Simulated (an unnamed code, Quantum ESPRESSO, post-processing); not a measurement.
# Thickness dependence of 2H-CrSe2, part 8 of 8

Aim: screening, gap and ionisation potential of 2H-CrSe2 against the number of layers.

Quantum ESPRESSO 7.5; plane-wave DFT, PBE, GBRV ultrasoft pseudopotentials; geometry by the unnamed code with PAW datasets.

So far. Step 14 (Band structure, 2 layers: no field): Along this path the valence top lies at Γ and the conduction bottom at K. Step 20 (Potential by pp.x, 3 layers): The slope in the vacuum is 0.100 eV/Å for an applied 0.10 V/Å, as it should be.

### Step 21. Band structure, 3 layers: no field

Contents of n3.f0.bands.in:

```
&control
  prefix = 'n3.f0.bands'
  outdir = './out'
  pseudo_dir = './pseudo'
  calculation = 'bands'
  tefield = .true.
  dipfield = .true.
/
&system
  ibrav = 0
  nat = 9
  ntyp = 2
  ecutwfc = 40
  ecutrho = 200
  occupations = 'smearing'
  smearing = 'fd'
  degauss = 0.004
  edir = 3
  emaxpos = 0.97
  eopreg = 0.04
  eamp = 0.0
  nbnd = 43
/
&electrons
  conv_thr = 1e-07
  mixing_beta = 0.4
  electron_maxstep = 120
  mixing_mode = 'local-TF'
/
ATOMIC_SPECIES
  Se  78.9710  se_pbe_v1.uspp.F.UPF
  Cr  51.9961  cr_pbe_v1.5.uspp.F.UPF
CELL_PARAMETERS angstrom
  3.17164928769214 -0.00000000000000 0.00000000000000
  -1.58582464384607 2.74672885503621 -0.00000000000000
  0.00000000000000 -0.00000000000000 33.40617540120000
ATOMIC_POSITIONS crystal
  Se  0.333333333333 0.666666666667 0.265482455985
  Cr  0.000000000000 -0.000000000000 0.312572959842
  Se  0.333333333333 0.666666666667 0.359634748152
  Se  -0.000000000000 -0.000000000000 0.452971727244
  Cr  0.333333333333 0.666666666667 0.499999392602
  Se  -0.000000000000 -0.000000000000 0.547027063287
  Se  0.333333333333 0.666666666667 0.640365882811
  Cr  0.000000000000 -0.000000000000 0.687427641928
  Se  0.333333333333 0.666666666667 0.734518128148
K_POINTS crystal_b
4
  0.0000000000 0.0000000000 0.0000000000 12
  0.5000000000 0.0000000000 0.0000000000 12
  0.3333333333 0.3333333333 0.0000000000 12
  0.0000000000 0.0000000000 0.0000000000 1
```

Command:

```console
> cp -r out/n3.f0.save out/n3.f0.bands.save
> cp out/n3.f0.xml out/n3.f0.bands.xml
> OMP_NUM_THREADS=1 mpirun -n 4 pw.x -nk 4 -in n3.f0.bands.in > n3.f0.bands.out
```

What it wrote:

```text
[banner, memory and clock lines left out]
Program PWSCF v.7.5 starts

          URL

     Presently no symmetry can be used with electric field

     Atomic positions and unit cell read from directory:
     ./out/n3.f0.bands.save/

     G-vector sticks info

     bravais-lattice index     =            0
     lattice parameter (alat)  =       5.9935  a.u.
     unit-cell volume          =    1963.9223 (a.u.)^3
     number of atoms/cell      =            9
     number of atomic types    =            2
     number of electrons       =        78.00
     number of Kohn-Sham states=           43
     kinetic-energy cutoff     =      40.0000  Ry
     charge density cutoff     =     200.0000  Ry
     Exchange-correlation=  SLA  PW   PBX  PBC
                           (   1   4   3   4   0   0   0)

     celldm(1)=   5.993549  celldm(2)=   0.000000  celldm(3)=   0.000000
     celldm(4)=   0.000000  celldm(5)=   0.000000  celldm(6)=   0.000000

     crystal axes: (cart. coord. in units of alat)
               a(1) = (   1.000000  -0.000000   0.000000 )
               a(2) = (  -0.500000   0.866025  -0.000000 )
               a(3) = (   0.000000  -0.000000  10.532746 )

     reciprocal axes: (cart. coord. in units 2 pi/alat)
               b(1) = (  1.000000  0.577350  0.000000 )
               b(2) = (  0.000000  1.154701  0.000000 )
               b(3) = (  0.000000  0.000000  0.094942 )

     PseudoPot. # 1 for Se read from file:
     ./pseudo/se_pbe_v1.uspp.F.UPF
     Pseudo is Ultrasoft + core correction, Zval =  6.0
     Generated by new atomic code, or converted to UPF format
     Using radial grid of  877 points,  6 beta functions with:
                l(1) =   0
                l(2) =   0
                l(3) =   1
                l(4) =   1
                l(5) =   2
                l(6) =   2
     Q(r) pseudized with  8 coefficients,  rinner =    1.300   1.300   1.300
                                                       1.300   1.300

     PseudoPot. # 2 for Cr read from file:
     ./pseudo/cr_pbe_v1.5.uspp.F.UPF
     Pseudo is Ultrasoft + core correction, Zval = 14.0
     Generated by new atomic code, or converted to UPF format
     Using radial grid of  857 points,  6 beta functions with:
                l(1) =   0
                l(2) =   0
                l(3) =   1
                l(4) =   1
                l(5) =   2
                l(6) =   2
     Q(r) pseudized with  8 coefficients,  rinner =    0.950   0.950   0.950
                                                       0.950   0.950

     atomic species   valence    mass     pseudopotential
     Se                6.00    78.97100     Se( 1.00)
     Cr               14.00    51.99610     Cr( 1.00)

     No symmetry found

   Cartesian axes

     site n.     atom                  positions (alat units)
         1        Se     tau(   1) = (  -0.0000000   0.5773503   2.7962592  )
         2        Cr     tau(   2) = (   0.0000000  -0.0000000   3.2922515  )
         3        Se     tau(   3) = (  -0.0000000   0.5773503   3.7879413  )
         4        Se     tau(   4) = (   0.0000000   0.0000000   4.7710360  )
         5        Cr     tau(   5) = (  -0.0000000   0.5773503   5.2663665  )
         6        Se     tau(   6) = (   0.0000000   0.0000000   5.7616969  )
         7        Se     tau(   7) = (  -0.0000000   0.5773503   6.7448110  )
         8        Cr     tau(   8) = (   0.0000000  -0.0000000   7.2405005  )
         9        Se     tau(   9) = (  -0.0000000   0.5773503   7.7364927  )

     number of k points=    37  Fermi-Dirac smearing, width (Ry)=  0.0040
                       cart. coord. in units 2pi/alat
        k(    1) = (   0.0000000   0.0000000   0.0000000), wk =   0.0540541
        k(    2) = (   0.0416667   0.0240563   0.0000000), wk =   0.0540541
        k(    3) = (   0.0833333   0.0481125   0.0000000), wk =   0.0540541
        k(    4) = (   0.1250000   0.0721688   0.0000000), wk =   0.0540541
        k(    5) = (   0.1666667   0.0962250   0.0000000), wk =   0.0540541
        k(    6) = (   0.2083333   0.1202813   0.0000000), wk =   0.0540541
        k(    7) = (   0.2500000   0.1443376   0.0000000), wk =   0.0540541
        k(    8) = (   0.2916667   0.1683938   0.0000000), wk =   0.0540541
        k(    9) = (   0.3333333   0.1924501   0.0000000), wk =   0.0540541
        k(   10) = (   0.3750000   0.2165064   0.0000000), wk =   0.0540541
        k(   11) = (   0.4166667   0.2405626   0.0000000), wk =   0.0540541
        k(   12) = (   0.4583333   0.2646189   0.0000000), wk =   0.0540541
        k(   13) = (   0.5000000   0.2886751   0.0000000), wk =   0.0540541
        k(   14) = (   0.4861111   0.3127314   0.0000000), wk =   0.0540541
        k(   15) = (   0.4722222   0.3367877   0.0000000), wk =   0.0540541
        k(   16) = (   0.4583333   0.3608439   0.0000000), wk =   0.0540541
        k(   17) = (   0.4444444   0.3849002   0.0000000), wk =   0.0540541
        k(   18) = (   0.4305556   0.4089564   0.0000000), wk =   0.0540541
        k(   19) = (   0.4166667   0.4330127   0.0000000), wk =   0.0540541
        k(   20) = (   0.4027778   0.4570690   0.0000000), wk =   0.0540541
        k(   21) = (   0.3888889   0.4811252   0.0000000), wk =   0.0540541
        k(   22) = (   0.3750000   0.5051815   0.0000000), wk =   0.0540541
        k(   23) = (   0.3611111   0.5292377   0.0000000), wk =   0.0540541
        k(   24) = (   0.3472222   0.5532940   0.0000000), wk =   0.0540541
        k(   25) = (   0.3333333   0.5773503   0.0000000), wk =   0.0540541
        k(   26) = (   0.3055556   0.5292377   0.0000000), wk =   0.0540541
        k(   27) = (   0.2777778   0.4811252   0.0000000), wk =   0.0540541
        k(   28) = (   0.2500000   0.4330127   0.0000000), wk =   0.0540541
        k(   29) = (   0.2222222   0.3849002   0.0000000), wk =   0.0540541
        k(   30) = (   0.1944444   0.3367877   0.0000000), wk =   0.0540541
        k(   31) = (   0.1666667   0.2886751   0.0000000), wk =   0.0540541
        k(   32) = (   0.1388889   0.2405626   0.0000000), wk =   0.0540541
        k(   33) = (   0.1111111   0.1924501   0.0000000), wk =   0.0540541
        k(   34) = (   0.0833333   0.1443376   0.0000000), wk =   0.0540541
        k(   35) = (   0.0555556   0.0962250   0.0000000), wk =   0.0540541
        k(   36) = (   0.0277778   0.0481125   0.0000000), wk =   0.0540541
        k(   37) = (   0.0000000   0.0000000   0.0000000), wk =   0.0540541

     Dense  grid:    94071 G-vectors     FFT dimensions: (  27,  27, 288)

     Smooth grid:    66807 G-vectors     FFT dimensions: (  25,  25, 256)

     Check: negative core charge=   -0.000002

     The potential is recalculated from file :
[...]
4.1880   4.2003   4.7558

          k = 0.3889 0.4811 0.0000 (  8468 PWs)   bands (ev):

   -68.3017 -68.2979 -68.2976 -39.6996 -39.6940 -39.6937 -39.6856 -39.6830
   -39.6827 -39.6675 -39.6618 -39.6615  -9.3421  -9.2982  -9.2808  -8.7692
    -8.7214  -8.7024  -2.4173  -2.3263  -2.2791  -1.7933  -1.7215  -1.6780
    -0.6781  -0.5286  -0.3982  -0.2319  -0.2152  -0.0438   0.0419   0.1843
     0.2149   1.4953   1.5095   1.5713   3.0218   3.0847   3.1314   4.1256
     4.1471   4.1559   4.8149

          k = 0.3750 0.5052 0.0000 (  8486 PWs)   bands (ev):

   -68.3016 -68.2977 -68.2974 -39.6968 -39.6912 -39.6909 -39.6853 -39.6828
   -39.6825 -39.6718 -39.6661 -39.6658  -9.2988  -9.2592  -9.2468  -8.7315
    -8.6892  -8.6753  -2.2438  -2.1579  -2.1173  -1.7516  -1.6691  -1.6130
    -0.7719  -0.7096  -0.6884  -0.4380  -0.3773  -0.1884  -0.1058   0.0846
     0.1094   1.4929   1.4978   1.5539   3.0675   3.1268   3.1729   4.0870
     4.1046   4.1103   4.7405

          k = 0.3611 0.5292 0.0000 (  8480 PWs)   bands (ev):

   -68.3015 -68.2977 -68.2973 -39.6940 -39.6883 -39.6880 -39.6851 -39.6826
   -39.6823 -39.6758 -39.6702 -39.6699  -9.2616  -9.2267  -9.2196  -8.6989
    -8.6626  -8.6544  -2.0550  -1.9773  -1.9457  -1.7209  -1.6303  -1.5601
    -1.0264  -0.9520  -0.9490  -0.5517  -0.4938  -0.3017  -0.1535   0.0371
     0.0567   1.4868   1.4901   1.5370   3.1079   3.1648   3.2105   4.0517
     4.0656   4.0685   4.6803

          k = 0.3472 0.5533 0.0000 (  8492 PWs)   bands (ev):

   -68.3015 -68.2976 -68.2973 -39.6915 -39.6858 -39.6856 -39.6850 -39.6824
   -39.6822 -39.6791 -39.6735 -39.6732  -9.2348  -9.2044  -9.2021  -8.6752
    -8.6446  -8.6418  -1.8584  -1.8018  -1.7795  -1.6986  -1.6162  -1.5297
    -1.2997  -1.1999  -1.1565  -0.6124  -0.5566  -0.3730  -0.1630   0.0184
     0.0322   1.4786   1.4876   1.5243   3.1371   3.1927   3.2385   4.0261
     4.0370   4.0373   4.6465

          k = 0.3333 0.5774 0.0000 (  8496 PWs)   bands (ev):

   -68.3014 -68.2976 -68.2973 -39.6904 -39.6850 -39.6847 -39.6844 -39.6824
   -39.6821 -39.6805 -39.6749 -39.6746  -9.2243  -9.1961  -9.1960  -8.6657
    -8.6380  -8.6379  -1.7304  -1.7166  -1.6789  -1.6562  -1.6528  -1.5274
    -1.4429  -1.3294  -1.2613  -0.6316  -0.5754  -0.3967  -0.1627   0.0142
     0.0251   1.4753   1.4862   1.5195   3.1481   3.2033   3.2493   4.0169
     4.0248   4.0262   4.6363

          k = 0.3056 0.5292 0.0000 (  8484 PWs)   bands (ev):

   -68.3015 -68.2977 -68.2974 -39.6933 -39.6876 -39.6873 -39.6852 -39.6826
   -39.6823 -39.6763 -39.6707 -39.6704  -9.2732  -9.2359  -9.2260  -8.7087
    -8.6690  -8.6574  -1.9896  -1.9194  -1.8978  -1.6939  -1.6011  -1.5264
    -1.0802  -0.9862  -0.9627  -0.5807  -0.5251  -0.3174  -0.1756   0.0244
     0.0499   1.4926   1.5000   1.5387   3.1033   3.1581   3.2023   4.0535
     4.0722   4.0792   4.6657

          k = 0.2778 0.4811 0.0000 (  8460 PWs)   bands (ev):

   -68.3019 -68.2980 -68.2977 -39.6960 -39.6903 -39.6900 -39.6859 -39.6833
   -39.6830 -39.6692 -39.6636 -39.6633  -9.4207  -9.3666  -9.3371  -8.8317
    -8.7691  -8.7363  -2.1457  -2.0698  -2.0472  -1.6136  -1.5297  -1.4715
    -0.6217  -0.5284  -0.5093  -0.4731  -0.4089  -0.1704  -0.1494   0.0723
     0.1178   1.5534   1.5587   1.5968   2.9985   3.0489   3.0864   4.1417
     4.1841   4.2080   4.7032

          k = 0.2500 0.4330 0.0000 (  8432 PWs)   bands (ev):

   -68.3025 -68.2986 -68.2983 -39.6957 -39.6900 -39.6897 -39.6871 -39.6845
   -39.6842 -39.6618 -39.6562 -39.6559  -9.6585  -9.5881  -9.5381  -9.0253
    -8.9380  -8.8830  -2.1078  -2.0244  -2.0012  -1.4099  -1.3374  -1.2853
    -0.6413  -0.5160  -0.3227  -0.0387   0.0497   0.1088   0.1153   0.2257
     0.2583   1.6635   1.6657   1.7026   2.8904   2.9304   2.9563   4.2137
     4.3089   4.3513   4.4810

          k = 0.2222 0.3849 0.0000 (  8402 PWs)   bands (ev):

   -68.3033 -68.2995 -68.2991 -39.6920 -39.6888 -39.6863 -39.6862 -39.6860
   -39.6859 -39.6547 -39.6491 -39.6488  -9.9636  -9.8796  -9.8121  -9.2718
    -9.1615  -9.0860  -1.9260  -1.8081  -1.7695  -1.1054  -1.0526  -0.9591
    -0.7759  -0.5970  -0.3813   0.1127   0.3499   0.4426   0.6144   0.6455
     0.6733   1.7865   1.8133   1.8753   2.8065   2.8338   2.8471   4.1665
     4.3507   4.4279   4.4455

          k = 0.1944 0.3368 0.0000 (  8374 PWs)   bands (ev):

   -68.3044 -68.3005 -68.3002 -39.6909 -39.6883 -39.6881 -39.6850 -39.6793
   -39.6790 -39.6480 -39.6424 -39.6421 -10.3041 -10.2096 -10.1289  -9.5470
    -9.4169  -9.3239  -1.7709  -1.5252  -1.4000  -0.9457  -0.9146  -0.6508
    -0.5485  -0.4388  -0.3861   0.2773   0.5400   0.6797   1.1228   1.1467
     1.1526   1.9048   1.9779   2.0896   2.7398   2.7590   2.7647   4.1219
     4.2965   4.4829   4.5027

          k = 0.1667 0.2887 0.0000 (  8364 PWs)   bands (ev):

   -68.3056 -68.3017 -68.3014 -39.6934 -39.6908 -39.6905 -39.6753 -39.6697
   -39.6694 -39.6421 -39.6365 -39.6362 -10.6490 -10.5468 -10.4568  -9.8267
    -9.6806  -9.5731  -1.8873  -1.4987  -1.0802  -0.6771  -0.6737  -0.6216
    -0.1468   0.0515   0.0692   0.5219   0.7578   0.9311   1.5196   1.5432
     1.5433   2.0078   2.1259   2.3078   2.6906   2.7119   2.7155   4.2059
     4.3673   4.5792   4.6456

          k = 0.1389 0.2406 0.0000 (  8370 PWs)   bands (ev):

   -68.3069 -68.3030 -68.3027 -39.6959 -39.6933 -39.6931 -39.6641 -39.6585
   -39.6582 -39.6369 -39.6314 -39.6311 -10.9733 -10.8657 -10.7694 -10.0907
    -9.9320  -9.8130  -2.1521  -1.7201  -1.2081  -0.2221  -0.1810  -0.1518
     0.1203   0.5066   0.6179   0.9322   1.0582   1.2167   1.7377   1.7603
     1.7610   2.0902   2.2322   2.4869   2.6922   2.7533   2.7590   4.4092
     4.5373   4.7096   4.7616

          k = 0.1111 0.1925 0.0000 (  8358 PWs)   bands (ev):

   -68.3081 -68.3042 -68.3039 -39.6984 -39.6958 -39.6955 -39.6524 -39.6468
   -39.6465 -39.6327 -39.6271 -39.6268 -11.2586 -11.1472 -11.0468 -10.3235
   -10.1553 -10.0272  -2.4277  -1.9745  -1.4423   0.2427   0.3248   0.3686
     0.3790   0.8114   1.0923   1.4218   1.4742   1.5584   1.7712   1.7936
     1.7940   2.1583   2.2887   2.5825   2.7447   2.9200   2.9291   4.7217
     4.7995   4.8942   4.9038

          k = 0.0833 0.1443 0.0000 (  8334 PWs)   bands (ev):

   -68.3092 -68.3053 -68.3050 -39.7006 -39.6980 -39.6978 -39.6415 -39.6360
   -39.6357 -39.6294 -39.6238 -39.6235 -11.4918 -11.3779 -11.2749 -10.5140
   -10.3388 -10.2042  -2.6667  -2.2003  -1.6574   0.3136   0.8256   0.8597
     0.8673   1.0079   1.4550   1.7081   1.7290   1.7340   1.8482   1.8791
     1.9096   2.2215   2.3130   2.6035   2.7904   3.1036   3.1364   5.1493
     5.1716   5.1992   5.1996

          k = 0.0556 0.0962 0.0000 (  8302 PWs)   bands (ev):

   -68.3101 -68.3062 -68.3059 -39.7024 -39.6998 -39.6995 -39.6328 -39.6272
   -39.6270 -39.6269 -39.6215 -39.6212 -11.6640 -11.5485 -11.4440 -10.6549
   -10.4749 -10.3356  -2.8481  -2.3737  -1.8246   0.3458   1.1269   1.2340
     1.2507   1.2551   1.6365   1.6567   1.6590   1.7547   2.1309   2.1546
     2.1678   2.2823   2.3268   2.5562   2.8043   3.2156   3.2952   5.5931
     5.5965   5.6062   5.6581

          k = 0.0278 0.0481 0.0000 (  8266 PWs)   bands (ev):

   -68.3106 -68.3067 -68.3064 -39.7035 -39.7009 -39.7006 -39.6271 -39.6256
   -39.6215 -39.6213 -39.6200 -39.6198 -11.7694 -11.6530 -11.5478 -10.7411
   -10.5584 -10.4164  -2.9608  -2.4820  -1.9297   0.3587   1.2103   1.4793
     1.4989   1.5010   1.5831   1.6029   1.6047   2.0147   2.2804   2.3016
     2.3089   2.3303   2.3396   2.4461   2.7995   3.2523   3.3812   5.9305
     5.9610   5.9970   6.0613

          k = 0.0000 0.0000 0.0000 (  8263 PWs)   bands (ev):

   -68.3108 -68.3069 -68.3066 -39.7039 -39.7013 -39.7010 -39.6251 -39.6251
   -39.6196 -39.6196 -39.6193 -39.6193 -11.8049 -11.6883 -11.5827 -10.7702
   -10.5865 -10.4437  -2.9990  -2.5187  -1.9655   0.3619   1.2368   1.5639
     1.5639   1.5837   1.5837   1.5852   1.5852   2.1827   2.3254   2.3254
     2.3459   2.3459   2.3523   2.3523   2.7951   3.2570   3.4068   6.0808
     6.0808   6.1166   6.1166

     XML data file, pseudopotentials, collected wavefunctions

[key lines of the parts left out:]
Dipole field         -0.0000 Ry au,
```

Hardware: 4 MPI ranks of Arm Neoverse V1, shared host.

This step gave:

| Quantity | Value |
| --- | --- |
| dipole along the normal | -2.08e-5 e·Å |
| valence top, on the run's zero | 3.407 eV |
| conduction bottom, on the run's zero | 4.017 eV |
| gap by band count | 0.6102 eV |

Band numbers count within the set of bands kept for display. The electronic bands at the labelled points (eV, zero at the highest filled level of the SCF mesh; v1 is the highest filled band, c1 the lowest empty one):

```tsv
point	v4	v3	v2	v1	c1	c2	c3	c4
Γ	-1.05	-0.61	-0.15	0.00	2.67	2.67	2.71	2.71
halfway	-1.22	-0.83	-0.77	-0.76	1.01	1.15	1.31	1.55
M	-0.95	-0.92	-0.85	-0.79	0.82	0.84	0.86	1.02
halfway	-1.81	-0.48	-0.41	-0.36	0.79	0.82	0.83	1.25
K	-1.89	-0.26	-0.20	-0.16	0.61	0.62	0.62	1.23
halfway	-1.10	-0.72	-0.69	-0.69	0.80	0.96	1.17	1.24
Γ	-1.05	-0.61	-0.15	0.00	2.67	2.67	2.71	2.71
```

Along this path the valence top lies at Γ and the conduction bottom at K.

### Step 22. Polarisability from the dipole between 0 and 0.1 V/A, 3 layers

This step gave:

```
polarisability a cell      : 11.64 Å³
sheet polarisability 4πα/A : 16.79 Å
```

Change of the potential energy, second field less first against z:

```tsv
z (Å)	change of the potential energy, second field less first (eV)
0	-0.414
2	-0.629
4	-0.429
6	-0.231
8	-0.0790
10	-0.0638
12	-0.0576
14	-0.0180
16	-0.00206
18	0.00253
20	0.0361
22	0.0598
24	0.0653
26	0.110
28	0.292
30	0.492
32	0.692
```

### Step 23. The series side by side

All levels:

```tsv
level	sheet polarisability (Å)	gap without a field (eV)	vacuum over the valence top of the mesh (eV)
1 layer	5.477	0.759	5.26
2 layers	11.14	0.6754	5.076
3 layers	16.79	0.6102	5.019
```

### Step 24. The arithmetic

From 2 to 3 layers, over the growth of the distance between the outermost mean planes: (16.793 − 11.139) Å / 6.248 Å = 0.905 = 1 − 1/ε, so ε = 10.5.

### Step 25. Outcome

```
4πα/A of 1 layer                         : 5.48 Å
gap along the path, 1 layer              : 0.76 eV
Kohn-Sham ionisation potential, 1 layer  : 5.26 eV
4πα/A of 2 layers                        : 11.14 Å
gap along the path, 2 layers             : 0.68 eV
Kohn-Sham ionisation potential, 2 layers : 5.08 eV
4πα/A of 3 layers                        : 16.79 Å
gap along the path, 3 layers             : 0.61 eV
Kohn-Sham ionisation potential, 3 layers : 5.02 eV
```

In words: The sheet polarisability 4πα/A grows as 5.48, 11.14 and 16.79 Å for 1, 2 and 3 layers (PBE, GBRV ultrasoft). The last layer adds 6.25 Å between the outermost mean planes and 5.65 Å of 4πα/A; 1 − 1/ε = 0.905 gives ε = 10.5 along the normal for the stacked crystal at this spacing. The gap runs 0.76, 0.68 and 0.61 eV, falling with each layer as bands that reach between the layers split. The single layer was relaxed under plain PBE (a = 3.210 Å), the stacks with a dispersion correction (a = 3.172 Å for two layers), so the first step mixes stacking with a strain of -1.2 %. The nearest atoms of neighbouring layers lie 3.62 Å apart. With 1 − 1/ε so near one, ε is touchy: 0.1 Å more spacing would give ε = 9.2. On the path the edges lie as follows: K to K for 1, Γ to K for 2 and Γ to K for 3 (valence top to conduction bottom, by number of layers). One stacking was chosen. The ions are clamped in the field. Semilocal gaps are too small and shrink less with thickness than quasiparticle gaps, which also feel the screening by neighbours. Spin-orbit coupling is left out; depending on the atoms that carry the levels of interest, it can split and shift them by tens to hundreds of meV. The runs have no spin polarisation, although Cr can carry a moment.

[Logs are printed without paths, hosts, clocks, repeated set-up lines and the standing remarks that a program may print on its own settings, such as how far it seeks lower states.]

[Hosts, paths, dates, database ids (printed as entryN), source tags and the programs' standing remarks are cut or masked in the printed files.]

[Maps of the electrostatic potential energy from the unnamed code leave out the sawtooth potential of an applied field or a dipole correction, so their vacuum need not be flat; planar profiles and work functions include it.]
